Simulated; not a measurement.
## Band extrema and thermoelectric coefficients of InAs

Aim: where do the bands of InAs have their extrema, how heavy are electrons and holes, and what Seebeck coefficient follows?

Main program and level: unnamed code; DFT r2SCAN, scalar-relativistic, plane waves, PAW; PAW set soft_1.

### 1. Starting point

It takes space group F-43m (No. 216, cubic). Conventional cell: a = 6.058 Å, b = 6.058 Å, c = 6.058 Å, α = 90.00°, β = 90.00°, γ = 90.00°. Nearest to As lie 4 In at 2.62 Å. Nearest to In lie 4 As at 2.62 Å. Farther neighbours are not listed.

### 2. A first look on a coarse mesh

A coarse mesh with broad smearing shows cheaply whether there is a gap and how far the cell is from rest. The later settings follow from it.

Input file input.yaml:

```yaml
crystal:
  lattice:
    - [0.0, 3.029, 3.029]
    - [3.029, 0.0, 3.029]
    - [3.029, 3.029, 0.0]
  atoms:
    - { symbol: As, position: [0.0, 0.0, 0.0] }
    - { symbol: In, position: [0.25, 0.25, 0.25] }
kpoints:
  mp_grid: { grid: [6, 6, 6] }
hamiltonian:
  xc: r2scan
  pseudopotentials: { kind: paw, paw: { folder: soft_1 } }
scf:
  occupations: { method: gaussian, width: 0.1 }
output:
  forces: true
  stress: true
  eigenvalues: true
```

Started as:

```
$ dft run input.yaml --threads 4 --pin off --max-ram 9216MiB --backend cpu --events-out ev --progress --plain --runs-dir out
```

Numbers of over 12 decimals in the logs are rounded to 6 here.

What it wrote:

```text
Engine: dft, x86_64-unknown-linux-gnu
Pseudopotentials: kind: paw
Pseudopotential: As, paw, valence charge 15, recommended cutoff 500 eV (meta_gga), soft_1/As.paw
Pseudopotential: In, paw, valence charge 13, recommended cutoff 500 eV (meta_gga), soft_1/In.paw
Functional definition: r2SCAN
  parameter k0 = 0.174
  parameter k1 = 0.065
  parameter a1 = 4.9479
  exchange = r2scan_x(k0 = k0, k1 = k1, a1 = a1)
  correlation = r2scan_c
Crystal: 2 atoms, lattice volume = 55.581 Å³
Basis set: ecut = 500 eV, 1411 PW (Γ), exchange–correlation on 128×128×128 points (64 copies of the dense FFT grid, shifted against one another)
Bands: 18, of which v1, the nominal top of the filled ones, is band 14 counted from 1 (13 counted from 0)
Symmetry: 24 space group operations
Space group: F-43m (ITA 216), of the structure as read, at distance tolerance 3.8e-5 Å
k-points: 16 of 216 (time reversal used)
Non-local potential: As, projectors of the file, l = 0: 2, l = 1: 2, l = 2: 3, l = 3: 1
Non-local potential: In, projectors of the file, l = 0: 2, l = 1: 2, l = 2: 2, l = 3: 1
PAW form: soft (Blöchl's): semilocal exchange-correlation on the pseudo side does not see the compensation charge
PAW frozen core: As, regenerated for the run's functional (the file was generated under x = pbe(κ = 0.804, μ = 0.219515), c = pbe(β = 0.066725))
PAW frozen core: In, regenerated for the run's functional (the file was generated under x = pbe(κ = 0.804, μ = 0.219515), c = pbe(β = 0.066725))
PAW one-centre angular grid: As, 590 points (default); XC on 160 Gauss nodes
PAW one-centre angular grid: In, 590 points (default); XC on 160 Gauss nodes
Initial density: superposition of atomic densities (chi_scale 0.1, normalization cell, long waves kept (reshape's long-wave potential 0.00 eV rms))
Initial wavefunctions: pseudopotential atomic-orbital guess
Functional: x = r2scan, c = r2scan; τ floored in thin density (d = 2e-4 eV/Å³)
iter 1 solved again at ethr=1.71e-3 eV; its pass at ethr=3.10e-3 eV (dr2=4.80e-1 eV) is discarded
SCF iter   1: F=—  HF=-10477.216509 eV  |F-HF|=—  |Δ(HF+E_count)|=         —  Δρ=3.27e-2  dr2=4.83e-1  dr2_τ=1.19e-2  ethr=1.71e-3  ⟨swp⟩=1.0  Hψ=1816  notcnv=0
preconditioner: auto → none  [insulator: Δε(μ)=0.149 eV  Ē_g=15.559 eV  σ=0.100 eV  W_gap=0.68  n_scr=14 (ndim 8)  ℏωp=21.1 eV  f_vac=0.009  D(μ)=0.10/eV (n_scr^D=0)  ε∞_Penn≈2.8]
SCF iter   2: F=—  HF=-10477.219775 eV  |F-HF|=—  |Δ(HF+E_count)|=   3.27e-3  Δρ=1.53e-2  dr2=8.76e-2  dr2_τ=1.11e-3  ethr=1.71e-3  ⟨swp⟩=2.2  Hψ=392  notcnv=0
SCF iter   3: F=—  HF=-10477.229416 eV  |F-HF|=—  |Δ(HF+E_count)|=   9.64e-3  Δρ=2.64e-3  dr2=6.34e-3  dr2_τ=1.64e-4  ethr=3.13e-4  ⟨swp⟩=2.0  Hψ=584  notcnv=0
SCF iter   4: F=—  HF=-10477.226559 eV  |F-HF|=—  |Δ(HF+E_count)|=   2.86e-3  Δρ=7.88e-4  dr2=2.09e-4  dr2_τ=6.48e-6  ethr=2.27e-5  ⟨swp⟩=2.0  Hψ=512  notcnv=0
SCF iter   5: F=—  HF=-10477.226585 eV  |F-HF|=—  |Δ(HF+E_count)|=   2.52e-5  Δρ=2.37e-4  dr2=1.04e-5  dr2_τ=4.02e-7  ethr=7.47e-7  ⟨swp⟩=2.0  Hψ=432  notcnv=0
SCF iter   6: F=—  HF=-10477.226590 eV  |F-HF|=—  |Δ(HF+E_count)|=   5.78e-6  Δρ=6.61e-5  dr2=1.05e-6  dr2_τ=3.19e-8  ethr=3.72e-8  ⟨swp⟩=2.0  Hψ=513  notcnv=0
SCF iter   7: F=-10477.226591 eV  HF=-10477.226591 eV  |F-HF|=2.56e-9  |Δ(HF+E_count)|=   3.86e-7  Δρ=3.55e-6  dr2=9.08e-9  dr2_τ=1.29e-10  ethr=3.57e-10  ⟨swp⟩=4.2  Hψ=1520  notcnv=0
SCF 1 converged in 7 iterations: F = -10477.226591 eV  dr2 = 9.08e-9
  greatest PAW one-centre occupation: 0.999 electrons in one spin orbital (limit 2), on the As atom at site 0 (counted from 0), in its partial waves of l = 2
SCF converged after 7 iterations
Free energy (F): -10477.226591 eV
Harris-Foulkes:  -10477.226591 eV  (|F-HF|=2.56e-9)
Internal energy: -10477.226317 eV  (E = F + TS)
E sigma→0 (E₀):  -10477.226454 eV
Entropy (-TS):   -0.000273 eV (-0.137 meV/atom)
Fermi energy:    7.504937 eV
--- Per-component energies (eV) ---
  E_band       = -336.902117
  E_kinetic    = 316.665835
  E_local      = -3487.274071  (includes V_loc(G=0)·N_el)
  E_nonlocal   = -65.644447
  E_hartree    = 1736.847600
  E_xc         = -197.671257
  E_vxc        = -172.930812  (∫ρ·V_xc dr)
  E_paw        = -6261.038519  (= ΣΔE_a)
  E_vpaw       = -412.045125  (= ΣTr[D̂ρ^β])
  E_aug_tail   = -0.000055  (compensation charges beyond the density's cutoff)
  E_vtau       = 10.635172  (kinetic-family band-sum trace: ∫τ·v_τ [+ j·A + Jᵃ·Aᵃ] dr)
  E_ewald      = -2518.619559
  E_core_change = -0.491845  (= ΣΔE_core)
  E_smearing   = -0.000273  (= −TS)
  E_closure    = 0.000000  (closes the sum)
  Σ components = -10477.226591   (vs F -10477.226591, Δ=0.00e0)
--- Forces (eV/Å), atoms counted from 1 ---
  atom   1  As     0.00000000    -0.00000000     0.00000000
  atom   2  In    -0.00000000     0.00000000    -0.00000000
  max |Σ_I F_I| component: 2.15e-16 eV/Å
--- Stress (GPa, compression-positive) ---
        1.502440       0.000000      -0.000000
       -0.000000       1.502440       0.000000
       -0.000000       0.000000       1.502440
  P = ⅓ Tr σ = 1.5024 GPa (15.024 kbar)
--- Band table (eV; the first three rows and the last of 16) ---
  k-point 0: bands = [... 10 lower, -4.8801, 7.3772, 7.3772, 7.3772, 7.5931, 11.6524, 11.6524, 11.6524]
  k-point 1: bands = [... 10 lower, -4.5858, 4.9350, 7.0613, 7.0613, 8.9605, 12.0727, 12.1065, 12.1065]
  k-point 2: bands = [... 10 lower, -3.8570, 2.6000, 6.5720, 6.5720, 8.8427, 12.4725, 12.4725, 13.9627]
  k-point 15: bands = [... 10 lower, -2.7572, 1.5793, 4.5148, 4.5848, 10.7817, 11.1486, 14.3006, 14.8402]
```

Run time: 2.9 s. Hardware: 4 threads of Intel Xeon at 2.50GHz (Skylake/Cascade Lake), shared host; peak memory 0.49 GiB.

Numbers from this step:

```yaml
free_energy: -10477.2266 eV
energy_at_zero_smearing: -10477.2265 eV
pressure: 1.502 GPa
energy_per_atom: -5238.6132 eV
volume_per_atom: 27.79 Å³/atom
vbm_k: 0, 0, 0
cbm_k: 0, 0, 0
gap_on_the_ground_state_mesh: 0.2158 eV
direct_gap_on_the_ground_state_mesh: 0.2158 eV
```

The cell starts compressed (1.5 GPa), and the mesh shows a gap of 0.22 eV.

### 3. Relaxation

Gaps and masses hang on the geometry, which is therefore relaxed at this level first.

input.yaml, the sections that differ from step 2:

```yaml
kpoints:
  mp_grid: { grid: [8, 8, 8] }
scf:
  occupations: { method: gaussian, width: 0.01 }
relax:
  adjacent_minimum: "off"
  f_tol: 0.005
  max_steps: 80
  cell: { stress_tol: 0.05 }
# crystal, hamiltonian, output: as in step 2
```

What it wrote:

```text
[...]
Crystal: 2 atoms, lattice volume = 55.581 Å³
Basis set: ecut = 500 eV, 1411 PW (Γ), exchange–correlation on 128×128×128 points (64 copies of the dense FFT grid, shifted against one another)
Bands: 18, of which v1, the nominal top of the filled ones, is band 14 counted from 1 (13 counted from 0)
Symmetry: 24 space group operations
[...]
k-points: 29 of 512 (time reversal used)
[...]
SCF iter   7: F=-10477.240027 eV  HF=-10477.240027 eV  |F-HF|=9.99e-10  |Δ(HF+E_count)|=   3.50e-7  Δρ=3.43e-6  dr2=8.50e-9  dr2_τ=1.20e-10  ethr=3.57e-10  ⟨swp⟩=3.0  Hψ=2245  notcnv=0
SCF 1 converged in 7 iterations: F = -10477.240027 eV  dr2 = 8.50e-9
[...]
relax step   1: F+E_penalty+E_count = -10477.24002686 eV  Δ(F+E_penalty+E_count) = +0.000e0 eV  max|allowed force component| = 1.044e-16 eV/Å  Δτ_max = 0.0000 Å  P = +1.497 GPa  Ω = 55.581 Å³  (7 SCF iters, dr2 threshold 1.00e-7 eV, accepted)
Crystal: 2 atoms, lattice volume = 57.552 Å³
Basis set: ecut = 500 eV, 1459 PW (Γ), exchange–correlation on 128×128×128 points (64 copies of the dense FFT grid, shifted against one another)
[...]
SCF iter   6: F=-10477.245068 eV  HF=-10477.245068 eV  |F-HF|=1.44e-8  |Δ(HF+E_count)|=   2.53e-7  Δρ=6.19e-6  dr2=2.58e-8  dr2_τ=3.35e-10  ethr=7.14e-10  ⟨swp⟩=3.4  Hψ=1918  notcnv=0
SCF 2 converged in 6 iterations: F = -10477.245068 eV  dr2 = 2.58e-8
relax step   2: F+E_penalty+E_count = -10477.24506766 eV  Δ(F+E_penalty+E_count) = -5.041e-3 eV  max|allowed force component| = 5.611e-17 eV/Å  Δτ_max = 0.0000 Å  P = -0.585 GPa  Ω = 57.552 Å³  energy of the carried Pulay correction = -1.326e-4 eV  (6 SCF iters, dr2 threshold 2.00e-7 eV, accepted)
Crystal: 2 atoms, lattice volume = 56.984 Å³
[...]
SCF iter   5: F=-10477.246205 eV  HF=-10477.246205 eV  |F-HF|=9.74e-8  |Δ(HF+E_count)|=   5.31e-8  Δρ=1.45e-5  dr2=1.79e-7  dr2_τ=2.41e-9  ethr=7.14e-10  ⟨swp⟩=5.1  Hψ=2339  notcnv=0
SCF 3 converged in 5 iterations: F = -10477.246205 eV  dr2 = 1.79e-7
relax step   3: F+E_penalty+E_count = -10477.24620469 eV  Δ(F+E_penalty+E_count) = -1.137e-3 eV  max|allowed force component| = 3.536e-17 eV/Å  Δτ_max = 0.0000 Å  P = -0.029 GPa  Ω = 56.984 Å³  energy of the carried Pulay correction = -9.486e-5 eV  (5 SCF iters, dr2 threshold 2.00e-7 eV, accepted)
[...]
SCF iter   6: F=-10477.246301 eV  HF=-10477.246301 eV  |F-HF|=5.46e-12  |Δ(HF+E_count)|=  9.04e-10  Δρ=8.73e-8  dr2=6.00e-12  dr2_τ=1.33e-13  ethr=1.00e-12  ⟨swp⟩=4.1  Hψ=2485  notcnv=0
SCF 4 converged in 6 iterations: F = -10477.246301 eV  dr2 = 6.00e-12
relax step   4: F+E_penalty+E_count = -10477.24630096 eV  Δ(F+E_penalty+E_count) = -9.627e-5 eV  max|allowed force component| = 6.276e-17 eV/Å  Δτ_max = 0.0000 Å  P = -0.027 GPa  Ω = 56.984 Å³  stress off target by 2.72e-2 GPa  SCF on the basis re-selected at this cell (its energy is not comparable with the rows above)  (6 SCF iters)
basis re-selected at this cell: Δ(F+E_penalty+E_count) = -9.627e-5 eV, ΔP = +0.001 GPa vs the last step (what re-selecting the basis moved, of the pressure what is left beyond the Pulay correction that the steps carried, after the strain that the cell walked since its last selection, with what the two solves' SCF thresholds leave and, on support functions, any second-order correction that the steps lacked; it is no m [...]
SCF converged after 6 iterations
Free energy (F): -10477.246301 eV
[...]
Internal energy: -10477.246301 eV  (E = F + TS)
E sigma→0 (E₀):  -10477.246301 eV
Fermi energy:    7.088362 eV
[...]
--- Stress (GPa, compression-positive) ---
       -0.027242       0.000000       0.000000
        0.000000      -0.027242       0.000000
        0.000000       0.000000      -0.027242
  P = ⅓ Tr σ = -0.0272 GPa (-0.272 kbar)
--- Band table (eV; the first three rows and the last of 29) ---
  k-point 0: bands = [... 10 lower, -5.0485, 7.0474, 7.0474, 7.0474, 7.1281, 11.3118, 11.3118, 11.3118]
  k-point 1: bands = [... 10 lower, -4.8878, 5.2478, 6.8623, 6.8623, 8.3711, 11.4476, 11.5893, 11.5893]
  k-point 2: bands = [... 10 lower, -4.4491, 3.4020, 6.4917, 6.4917, 8.5761, 12.0239, 12.0239, 12.5387]
  k-point 28: bands = [... 10 lower, -3.0246, 1.3947, 4.1437, 4.2478, 11.5112, 11.6286, 12.4608, 13.5417]
--- Relaxed structure (3 steps of the walk, 3 accepted, 1 SCFs on fresh bases) ---
  F+E_penalty+E_count = -10477.24630096 eV   max|allowed force component| = 6.276e-17 eV/Å   (the final SCF, on the basis selected at the relaxed cell)
  cell:  # Å, volume = 56.9843 Å³
    - [0, 3.054277, 3.054277]
    - [3.054277, 0, 3.054277]
    - [3.054277, 3.054277, 0]
  atoms:
    - { symbol: As, position: [0, 0, 0] }
    - { symbol: In, position: [0.250000, 0.250000, 0.250000] }
```

Wall time 19 s (4 threads); peak memory 0.54 GiB.

Step by step:

```csv
step,energy less that of the first step (eV),largest force component (eV/Å),pressure (GPa),volume (Å³)
1,0.0000,0.0000,1.50,55.58
2,-0.0050,0.0000,-0.58,57.55
3,-0.0062,0.0000,-0.03,56.98
4*,-0.0063,0.0000,-0.03,56.98
```

Relaxation steps marked * repeat the geometry before them on a plane-wave basis chosen anew for their cell, so energy and pressure can jump there.

Forces are held to the 24 operations that the run works with; a distortion that breaks them can't arise in this run.

```csv
"conventional cell, symmetrised",before,after,change
a (Å),6.058,6.109,+0.8 %
b (Å),6.058,6.109,+0.8 %
c (Å),6.058,6.109,+0.8 %
volume (Å³/atom),27.79,28.49,+2.5 %
```

The relaxed structure:

```cif
data_structure
_symmetry_space_group_name_H-M 'P 1'
_symmetry_Int_Tables_number 1
_cell_length_a 4.3194
_cell_length_b 4.3194
_cell_length_c 4.3194
_cell_angle_alpha 60.000
_cell_angle_beta 60.000
_cell_angle_gamma 60.000
_cell_volume 56.98
loop_
_atom_site_label
_atom_site_type_symbol
_atom_site_fract_x
_atom_site_fract_y
_atom_site_fract_z
_atom_site_occupancy
As1 As 0.00000 0.00000 0.00000 1
In2 In 0.25000 0.25000 0.25000 1
```

Numbers from this step:

| Quantity | Value |
| --- | --- |
| free energy | -10477.2463 eV |
| pressure | -0.02724 GPa |
| energy per atom | -5238.6232 eV |
| volume per atom | 28.49 Å³/atom |
| gap on the ground-state mesh | 0.08070 eV |
| direct gap on the ground-state mesh | 0.08070 eV |

The relaxation ends with a pressure of -0.03 GPa.

[end of part 1 of 3]

[Launcher and loader lines and one remark on files are left out of these logs.]

[Logs are printed without paths, hosts, clocks, repeated set-up lines and the standing remarks that a program may print on its own settings, such as how far it seeks lower states.]

[Hosts, paths, dates, database ids (printed as entryN), source tags and the programs' standing remarks are cut or masked in the printed files.]
